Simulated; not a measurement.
# H on Al(100): change of the work function, part 2 of 2

How does H on the bridge site change the work function of Al(100) as the layer fills?

Plane-wave DFT, r2SCAN, built-in PAW (the session's first sound run).

So far, work function, upper face (eV): step 2 (the clean slab) 4.40; step 3 (37 atoms, coverage 0.111 ML, cell 3x3) 4.37; step 4 (17 atoms, coverage 0.25 ML, cell 2x2) 4.34.

## Step 5: The covered slab, k-mesh 5×5×1, coverage 0.5 ML

System of this step: Al8H (H/Al(100)). The cell holds 18 atoms: 16 Al and 2 H. Cell: a = 5.728 Å, b = 5.728 Å, c = 24.626 Å, α = 90.0°, β = 90.0°, γ = 90.0°. Vacuum lies along c.

input.yaml reads:

```yaml
crystal:
  lattice:
    - [5.7275649276, 0.0, 0.0]
    - [0.0, 5.7275649276, 0.0]
    - [0.0, 0.0, 24.625839563]
  atoms:
    - { symbol: Al, position: [0.25, 0.25, 0.3654697732] }
    - { symbol: Al, position: [0.0, 0.0, 0.4477004721] }
    - { symbol: Al, position: [0.25, 0.25, 0.5317231692] }
    - { symbol: Al, position: [0.0, 0.0, 0.6138207706] }
    - { symbol: Al, position: [0.25, 0.75, 0.3654697732] }
    - { symbol: Al, position: [0.0, 0.5, 0.4477004721] }
    - { symbol: Al, position: [0.25, 0.75, 0.5317231692] }
    - { symbol: Al, position: [0.0, 0.5, 0.6138207706] }
    - { symbol: Al, position: [0.75, 0.25, 0.3654697732] }
    - { symbol: Al, position: [0.5, 0.0, 0.4477004721] }
    - { symbol: Al, position: [0.75, 0.25, 0.5317231692] }
    - { symbol: Al, position: [0.5, 0.0, 0.6138207706] }
    - { symbol: Al, position: [0.75, 0.75, 0.3654697732] }
    - { symbol: Al, position: [0.5, 0.5, 0.4477004721] }
    - { symbol: Al, position: [0.75, 0.75, 0.5317231692] }
    - { symbol: Al, position: [0.5, 0.5, 0.6138207706] }
    - { symbol: H, position: [0.25, 0.0, 0.6345302268] }
    - { symbol: H, position: [0.75, 0.5, 0.6345302268] }
kpoints:
  mp_grid: { grid: [5, 5, 1] }
hamiltonian:
  xc: r2scan
scf:
  occupations: { method: fermi_dirac, width: 0.1 }
  convergence: { dr2_threshold: 1.0e-08 }
efield:
  axis: 3
  dipole_correction: true
  ramp_position: 0.97
  ramp_width: 0.06
relax:
  f_tol: 0.02
  max_steps: 60
  constraints: [{ sites: [0, 1, 4, 5, 8, 9, 12, 13] }]
output:
  bader: true
  dos: { projected: true, e_range: [-8, 4] }
  write_potential: true
  write_density: true
  volumetric_format: npy
```

Command:

```console
> dft run input.yaml --threads 4 --pin off --max-ram 6144MiB --backend cpu --events-out ev --progress --plain --runs-dir out
```

The job ended after 2.3 min (4 threads of Arm Neoverse V2, shared host; peak memory 2.5 GiB; 8.8 min of CPU time).

The steps of the relaxation:

| step | energy less that of the first step (eV) | largest force component (eV/Å) |
| --- | --- | --- |
| 1 | 0.0000 | 2.0173 |
| 2 | -0.7770 | 1.1887 |
| 3 | -1.1673 | 0.2378 |
| 4 | -1.2023 | 0.0708 |
| 5 | -1.2103 | 0.0068 |

Forces are held to the 8 operations that the run works with; a distortion that breaks them can't arise in this run.

The atoms that moved most (Å):

| atom | dx | dy | dz | length |
| --- | --- | --- | --- | --- |
| H18 | 0.000 | 0.000 | 0.508 | 0.508 |
| H17 | 0.000 | 0.000 | 0.508 | 0.508 |
| Al7 | 0.000 | 0.028 | -0.008 | 0.029 |
| Al15 | 0.000 | -0.028 | -0.008 | 0.029 |
| Al11 | 0.000 | 0.028 | -0.008 | 0.029 |
| Al3 | 0.000 | -0.028 | -0.008 | 0.029 |
| Al12 | 0.012 | 0.000 | -0.012 | 0.017 |
| Al16 | -0.012 | 0.000 | -0.012 | 0.017 |

The relaxed structure:

```xyz
18
Lattice="5.7276 0.0000 0.0000 0.0000 5.7276 0.0000 0.0000 0.0000 24.6258" Properties=species:S:1:pos:R:3
Al    1.4319    1.4319    9.0000
Al    0.0000    0.0000   11.0250
Al    1.4319    1.4043   13.0863
Al   -0.0116    0.0000   15.1037
Al    1.4319    4.2957    9.0000
Al    0.0000    2.8638   11.0250
Al    1.4319    4.3233   13.0863
Al    0.0116    2.8638   15.1037
Al    4.2957    1.4319    9.0000
Al    2.8638    0.0000   11.0250
Al    4.2957    1.4595   13.0863
Al    2.8754    0.0000   15.1037
Al    4.2957    4.2957    9.0000
Al    2.8638    2.8638   11.0250
Al    4.2957    4.2681   13.0863
Al    2.8522    2.8638   15.1037
H     1.4319    0.0000   16.1343
H     4.2957    2.8638   16.1343
```

The density of states has structure finer than the step of the table below, so its rows give means over 0.25 eV, whole bins alone (the curve runs from -8 to 1.98 eV). Peaks (eV: height): -2.260: 17.0, -2.200: 17.1, 0.120: 15.9, 0.180: 13.4, 0.450: 18.2, 1.530: 16.6, 1.590: 14.5.

The density of states by energy, zero at the Fermi level; means over each step:

| energy (eV) | density of states (states/eV a cell) |
| --- | --- |
| -7.75 | 3.41 |
| -7.50 | 5.48 |
| -7.25 | 3.66 |
| -7.00 | 3.50 |
| -6.75 | 4.67 |
| -6.50 | 4.32 |
| -6.25 | 3.53 |
| -6.00 | 5.10 |
| -5.75 | 4.32 |
| -5.50 | 4.44 |
| -5.25 | 2.96 |
| -5.00 | 5.77 |
| -4.75 | 9.27 |
| -4.50 | 3.46 |
| -4.25 | 2.55 |
| -4.00 | 5.02 |
| -3.75 | 7.78 |
| -3.50 | 5.59 |
| -3.25 | 3.54 |
| -3.00 | 5.59 |
| -2.75 | 5.59 |
| -2.50 | 5.72 |
| -2.25 | 10.4 |
| -2.00 | 6.18 |
| -1.75 | 5.30 |
| -1.50 | 5.50 |
| -1.25 | 6.22 |
| -1.00 | 6.20 |
| -0.75 | 7.40 |
| -0.50 | 5.64 |
| -0.25 | 6.93 |
| 0.00 | 5.99 |
| 0.25 | 8.51 |
| 0.50 | 10.4 |
| 0.75 | 6.36 |
| 1.00 | 4.07 |
| 1.25 | 4.90 |
| 1.50 | 10.3 |
| 1.75 | 7.14 |

The relaxation took 5 steps and lowered the energy by 1.2 eV; the largest force on the free atoms ends at 0.0068 eV/Å.

The covered face has 4.23 eV, -0.18 eV against the clean one; the bare back face has moved by -0.09 eV, a measure of how thin the slab is.

## Step 6: The covered slab, k-mesh 10×10×1, coverage 1 ML

System of this step: Al4H (H/Al(100)). The cell holds 5 atoms: 4 Al and 1 H. Its edges and angles: a = 2.864 Å, b = 2.864 Å, c = 24.626 Å, α = 90.0°, β = 90.0°, γ = 90.0°. Vacuum lies along c.

input.yaml, the sections that differ from step 5:

```yaml
crystal:
  lattice:
    - [2.8637824638, 0.0, 0.0]
    - [0.0, 2.8637824638, 0.0]
    - [0.0, 0.0, 24.625839563]
  atoms:
    - { symbol: Al, position: [0.5, 0.5, 0.3654697732] }
    - { symbol: Al, position: [0.0, 0.0, 0.4477004721] }
    - { symbol: Al, position: [0.5, 0.5, 0.5317231692] }
    - { symbol: Al, position: [0.0, 0.0, 0.6138207706] }
    - { symbol: H, position: [0.5, 0.0, 0.6345302268] }
kpoints:
  mp_grid: { grid: [10, 10, 1] }
relax:
  f_tol: 0.02
  max_steps: 60
  constraints: [{ sites: [0, 1] }]
output:
  bader: true
  write_potential: true
  write_density: true
  volumetric_format: npy
# hamiltonian, scf, efield: as in step 5
```

Elapsed: 33 s, on 4 threads; peak memory 0.9 GiB.

The steps of the relaxation:

| step | energy less that of the first step (eV) | largest force component (eV/Å) |
| --- | --- | --- |
| 1 | 0.0000 | 2.4326 |
| 2 | -0.5037 | 1.7585 |
| 3 | -0.7775 | 0.2289 |
| 4 | -0.7870 | 0.0380 |
| 5 | -0.7874 | 0.0003 |

The run keeps the 4 symmetry operations that it works with, so distortions that break them were not tested.

The atoms that moved most (Å):

| atom | dx | dy | dz | length |
| --- | --- | --- | --- | --- |
| H5 | 0.000 | 0.000 | 0.482 | 0.482 |
| Al4 | 0.000 | 0.000 | -0.079 | 0.079 |
| Al3 | 0.000 | 0.000 | -0.043 | 0.043 |

Final coordinates:

```xyz
5
Lattice="2.8638 0.0000 0.0000 0.0000 2.8638 0.0000 0.0000 0.0000 24.6258" Properties=species:S:1:pos:R:3
Al    1.4319    1.4319    9.0000
Al    0.0000    0.0000   11.0250
Al    1.4319    1.4319   13.0515
Al    0.0000    0.0000   15.0369
H     1.4319    0.0000   16.1081
```

The relaxation took 5 steps and lowered the energy by 0.79 eV; the largest force on the free atoms ends at 2.6e-4 eV/Å.

The covered face has 4.14 eV, -0.27 eV against the clean one; the bare back face has moved by -0.12 eV, a measure of how thin the slab is.

## Step 7: Work function against coverage

This step: plane-wave DFT, r2SCAN, built-in PAW; work function against coverage.

The runs are now put side by side.

Numbers from this step:

```
work function of the clean face     : 4.405 eV
largest change of the work function : -0.2679 eV
```

The work function of the covered face by coverage:

| coverage (adsorbates/nm²) | work function of the covered face (eV) |
| --- | --- |
| 0.00 | 4.40 |
| 1.35 | 4.37 |
| 3.05 | 4.34 |
| 6.10 | 4.23 |
| 12.19 | 4.14 |

The dipole per adsorbate comes from the change of the cell's dipole. Coverage, by row:

| coverage (1/nm²) | coverage (ML) | work function (eV) | change (eV) | dipole per adsorbate, positive end outwards (debye) | mean height of the added atoms over the highest substrate atom (Å) |
| --- | --- | --- | --- | --- | --- |
| 1.355 | 0.1111 | 4.372 | -0.03333 | 0.047 | 1.064 |
| 3.048 | 0.25 | 4.341 | -0.06402 | 0.042 | 1.012 |
| 6.097 | 0.5 | 4.229 | -0.1755 | 0.039 | 1.031 |
| 12.19 | 1 | 4.137 | -0.2679 | 0.032 | 1.071 |

## Step 8: The 0.25 ML cell at another level of theory, cutoff 979.61 eV, functional PBE

This step: plane-wave DFT, PBE, norm-conserving.

System of this step: Al16H (H/Al(100)). The cell holds 17 atoms: 16 Al and 1 H. Cell: a = 5.728 Å, b = 5.728 Å, c = 24.626 Å, α = 90.0°, β = 90.0°, γ = 90.0°. Vacuum lies along c.

The geometry is kept and the functional is PBE; other changes against the main runs: norm-conserving files and cutoff 500 → 979.61.

input.yaml reads:

```yaml
crystal:
  lattice:
    - [5.7275649276, 0.0, 0.0]
    - [0.0, 5.7275649276, 0.0]
    - [0.0, 0.0, 24.625839563]
  atoms:
    - { symbol: Al, position: [0.25, 0.25, 0.3654697732] }
    - { symbol: Al, position: [0.0, 0.0, 0.4477004721] }
    - { symbol: Al, position: [0.25, 0.2465452566, 0.5324569532] }
    - { symbol: Al, position: [-0.0049139352, 0.0, 0.6153248566] }
    - { symbol: Al, position: [0.25, 0.75, 0.3654697732] }
    - { symbol: Al, position: [0.0, 0.5, 0.4477004721] }
    - { symbol: Al, position: [0.25, 0.7534547434, 0.5324569532] }
    - { symbol: Al, position: [-0.0037309164, 0.5, 0.6130696935] }
    - { symbol: Al, position: [0.75, 0.25, 0.3654697732] }
    - { symbol: Al, position: [0.5, 0.0, 0.4477004721] }
    - { symbol: Al, position: [0.75, 0.2508934879, 0.5313283759] }
    - { symbol: Al, position: [0.5049139352, 0.0, 0.6153248566] }
    - { symbol: Al, position: [0.75, 0.75, 0.3654697732] }
    - { symbol: Al, position: [0.5, 0.5, 0.4477004721] }
    - { symbol: Al, position: [0.75, 0.7491065121, 0.5313283759] }
    - { symbol: Al, position: [0.5037309164, 0.5, 0.6130696935] }
    - { symbol: H, position: [0.25, 0.0, 0.6564033186] }
kpoints:
  mp_grid: { grid: [5, 5, 1] }
hamiltonian:
  xc: pbe
  pseudopotentials: { kind: nc }
scf:
  occupations: { method: fermi_dirac, width: 0.1 }
  convergence: { dr2_threshold: 1.0e-08 }
efield:
  axis: 3
  dipole_correction: true
  ramp_position: 0.97
  ramp_width: 0.06
output:
  write_potential: true
  write_density: true
  volumetric_format: npy
```

Run time: 35 s. Hardware: 4 threads; peak memory 3.2 GiB.

Numbers from this step:

```
energy at zero smearing        : -2688.3554 eV
work function, upper face      : 4.287 eV
work function, lower face      : 4.318 eV
dipole along the normal        : 0.005685 e·Å
step between the vacuum levels : -0.03136 eV
```

The work function comes to 4.29 eV, -0.05 eV from the first level.

## Step 9: The 0.25 ML cell at another level of theory, cutoff 630 eV, functional PBE

This step: plane-wave DFT, PBE, JTH PAW.

The geometry is kept and the functional is PBE; other changes against the main runs: JTH PAW files and cutoff 500 → 630.

input.yaml: that of step 8 with these lines changed.

```diff
@@ -27,3 +27,3 @@
   xc: pbe
-  pseudopotentials: { kind: nc }
+  pseudopotentials: { kind: paw, source: jth }
 scf:
```

It took 18 s on 4 threads; peak memory 2.1 GiB.

Numbers from this step:

- energy at zero smearing: -8610.9240 eV
- dipole along the normal: 0.005656 e·Å
- step between the vacuum levels: -0.03119 eV

The work function comes to 4.29 eV, -0.05 eV from the first level.

## Step 10: The 0.25 ML cell at another level of theory, cutoff 420 eV, functional RPBE

This step: plane-wave DFT, RPBE, built-in PAW.

The geometry is kept and the functional is RPBE; other changes against the main runs: cutoff 500 → 420.

input.yaml: that of step 9 with these lines changed.

```diff
@@ -26,4 +26,3 @@
 hamiltonian:
-  xc: pbe
-  pseudopotentials: { kind: paw, source: jth }
+  xc: rpbe
 scf:
```

The job ended after 8.7 s (4 threads; peak memory 1.2 GiB).

The work function comes to 4.21 eV, -0.13 eV from the first level.

## Step 11: The 0.25 ML cell at another level of theory, cutoff 420 eV, functional PBEsol

This step: plane-wave DFT, PBEsol, built-in PAW.

The geometry is kept and the functional is PBEsol; other changes against the main runs: cutoff 500 → 420.

input.yaml: that of step 10 with these lines changed.

```diff
@@ -26,3 +26,3 @@
 hamiltonian:
-  xc: rpbe
+  xc: pbesol
 scf:
```

Wall time 8.7 s (4 threads); peak memory 1.2 GiB.

The work function comes to 4.33 eV, -0.01 eV from the first level.

## Step 12: Comparing the runs

Times are for 4 threads of Arm Neoverse V2, shared host. The series side by side:

| no. | functional | work function, upper face (eV) | dipole along the normal (e·Å) | time | memory (GiB) |
| --- | --- | --- | --- | --- | --- |
| 1 | pbe | 4.287 | 0.005685 | 35 s | 3.2 |
| 2 | pbe | 4.287 | 0.005656 | 18 s | 2.1 |
| 3 | rpbe | 4.209 | 0.007017 | 8.7 s | 1.2 |
| 4 | pbesol | 4.332 | 0.005699 | 8.7 s | 1.2 |

## Step 13: The same run with other settings

This step: plane-wave DFT, r2SCAN, built-in PAW.

System of this step: Al4H (H/Al(100)). The cell holds 5 atoms: 4 Al and 1 H. Its edges and angles: a = 2.864 Å, b = 2.864 Å, c = 24.626 Å, α = 90.0°, β = 90.0°, γ = 90.0°. Vacuum lies along c.

A run with a changed input: it repeats the earlier run at 1 ML with scf.occupations.width from 0.1 removed, scf.occupations.method from fermi_dirac to tetrahedron_uncorrected, relax.f_tol from 0.02 to 0.005 and relax.max_displacement to 0.3.

input.yaml reads:

```yaml
crystal:
  lattice:
    - [2.8637824638, 0.0, 0.0]
    - [0.0, 2.8637824638, 0.0]
    - [0.0, 0.0, 24.625839563]
  atoms:
    - { symbol: Al, position: [0.5, 0.5, 0.3654697732] }
    - { symbol: Al, position: [0.0, 0.0, 0.4477004721] }
    - { symbol: Al, position: [0.5, 0.5, 0.5317231692] }
    - { symbol: Al, position: [0.0, 0.0, 0.6138207706] }
    - { symbol: H, position: [0.5, 0.0, 0.6345302268] }
kpoints:
  mp_grid: { grid: [10, 10, 1] }
hamiltonian:
  xc: r2scan
scf:
  occupations: { method: tetrahedron_uncorrected }
  convergence: { dr2_threshold: 1.0e-08 }
efield:
  axis: 3
  dipole_correction: true
  ramp_position: 0.97
  ramp_width: 0.06
relax:
  f_tol: 0.005
  max_steps: 60
  constraints: [{ sites: [0, 1] }]
  max_displacement: 0.3
output:
  bader: true
  write_potential: true
  write_density: true
  volumetric_format: npy
```

It took 43 s on 4 threads; peak memory 0.89 GiB; 2.8 min of CPU time.

The steps of the relaxation:

| step | energy less that of the first step (eV) | largest force component (eV/Å) |
| --- | --- | --- |
| 1 | 0.0000 | 2.3654 |
| 2 | -0.4976 | 1.7860 |
| 3 | -0.6148 | 1.1624 |
| 4 | -0.7411 | 0.4892 |
| 5 | -0.7636 | 0.0578 |
| 6 | -0.7639 | 0.0022 |
| 7 | -0.7639 | 0.0005 |

Forces are held to the 4 operations that the run works with; a distortion that breaks them can't arise in this run.

The atoms that moved most (Å):

| atom | dx | dy | dz | length |
| --- | --- | --- | --- | --- |
| H5 | 0.000 | 0.000 | 0.363 | 0.363 |
| Al4 | 0.000 | 0.000 | -0.193 | 0.193 |
| Al3 | 0.000 | 0.000 | -0.125 | 0.125 |

Final coordinates:

```xyz
5
Lattice="2.8638 0.0000 0.0000 0.0000 2.8638 0.0000 0.0000 0.0000 24.6258" Properties=species:S:1:pos:R:3
Al    1.4319    1.4319    9.0000
Al    0.0000    0.0000   11.0250
Al    1.4319    1.4319   12.9689
Al    0.0000    0.0000   14.9233
H     1.4319    0.0000   15.9885
```

This step gave:

```
work function, upper face      : 4.107 eV
work function, lower face      : 4.202 eV
dipole along the normal        : 0.004305 e·Å
step between the vacuum levels : -0.09498 eV
```

| quantity | this run | earlier run | difference |
| --- | --- | --- | --- |
| work function, upper face (eV) | 4.107 | 4.137 | -0.030 |
| work function, lower face (eV) | 4.202 | 4.283 | -0.081 |
| dipole along the normal (e·Å) | 0.004305 | 0.006614 | -0.0023 |

What moves beyond 0.01 in its unit (for the dipole 0.5 % and 5e-5 e·Å): dipole along the normal (-0.00231 e·Å), work function, lower face (-0.0812 eV) and work function, upper face (-0.0302 eV).

## Step 14: The same run with other settings

System of this step: Al(100). The cell holds 4 atoms: 4 Al. Its edges and angles: a = 2.864 Å, b = 2.864 Å, c = 24.075 Å, α = 90.0°, β = 90.0°, γ = 90.0°. Vacuum lies along c.

An input spoilt on purpose, to show how the run answers: it repeats the earlier run at 0 ML with efield.axis from 3 to 2, and scf.max_iter set to 60.

input.yaml reads:

```yaml
crystal:
  lattice:
    - [2.8637824638, 0.0, 0.0]
    - [0.0, 2.8637824638, 0.0]
    - [0.0, 0.0, 24.075]
  atoms:
    - { symbol: Al, position: [0.5, 0.5, 0.3738317757] }
    - { symbol: Al, position: [0.0, 0.0, 0.4579439252] }
    - { symbol: Al, position: [0.5, 0.5, 0.5420560748] }
    - { symbol: Al, position: [0.0, 0.0, 0.6261682243] }
kpoints:
  mp_grid: { grid: [10, 10, 1] }
hamiltonian:
  xc: r2scan
scf:
  occupations: { method: fermi_dirac, width: 0.1 }
  convergence: { dr2_threshold: 1.0e-08 }
  max_iter: 60
efield:
  axis: 2
  dipole_correction: true
  ramp_position: 0.97
  ramp_width: 0.06
relax:
  f_tol: 0.02
  max_steps: 60
  constraints: [{ sites: [0, 1] }]
output:
  write_potential: true
  write_density: true
  volumetric_format: npy
```

Elapsed: 0.17 s, on 4 threads; peak memory 0.33 GiB.

The program refused the input before any cycle.

The program's message: “Error: efield: ion 1 (Al) at fractional coordinate 0.0000 along the field axis lies inside the sawtooth ramp with 2 of the planes that the density is read on at each end, [0.8867, 0.1133] — the ramp m …”

The fault put into the input: the field along an axis without vacuum.

## Step 15: Summary of results

| Quantity | Value |
| --- | --- |
| work function of the clean face | 4.40 eV |
| work function at 0.11 ML | 4.37 eV |
| work function at 0.25 ML | 4.34 eV |
| work function at 0.5 ML | 4.23 eV |
| work function at 1 ML | 4.14 eV |
| dipole per adsorbate at 0.11 ML, positive end outwards | 0.05 D |

At the lowest coverage H changes the work function of Al(100) by under 0.15 eV, within the error of so thin a slab; the largest change, -0.27 eV, comes at higher coverage. The slab has 4 layers, at the tabulated experimental lattice constant, one starting site was run, and quantum-size effects of a slab this thin can reach one or two tenths of an eV.

[Logs are printed without paths, hosts, clocks, repeated set-up lines and the standing remarks that a program may print on its own settings, such as how far it seeks lower states.]

[Hosts, paths, dates, database ids (printed as entryN), source tags and the programs' standing remarks are cut or masked in the printed files.]

[Maps of the electrostatic potential energy from the program leave out the sawtooth potential of an applied field or a dipole correction, so their vacuum need not be flat; planar profiles and work functions include it.]

[The density of states shown here was stored with 400 of the rows of the run's finer table, so its peaks can read low, often by over a quarter, or be missed, and its means over a window can be off by a tenth or more.]
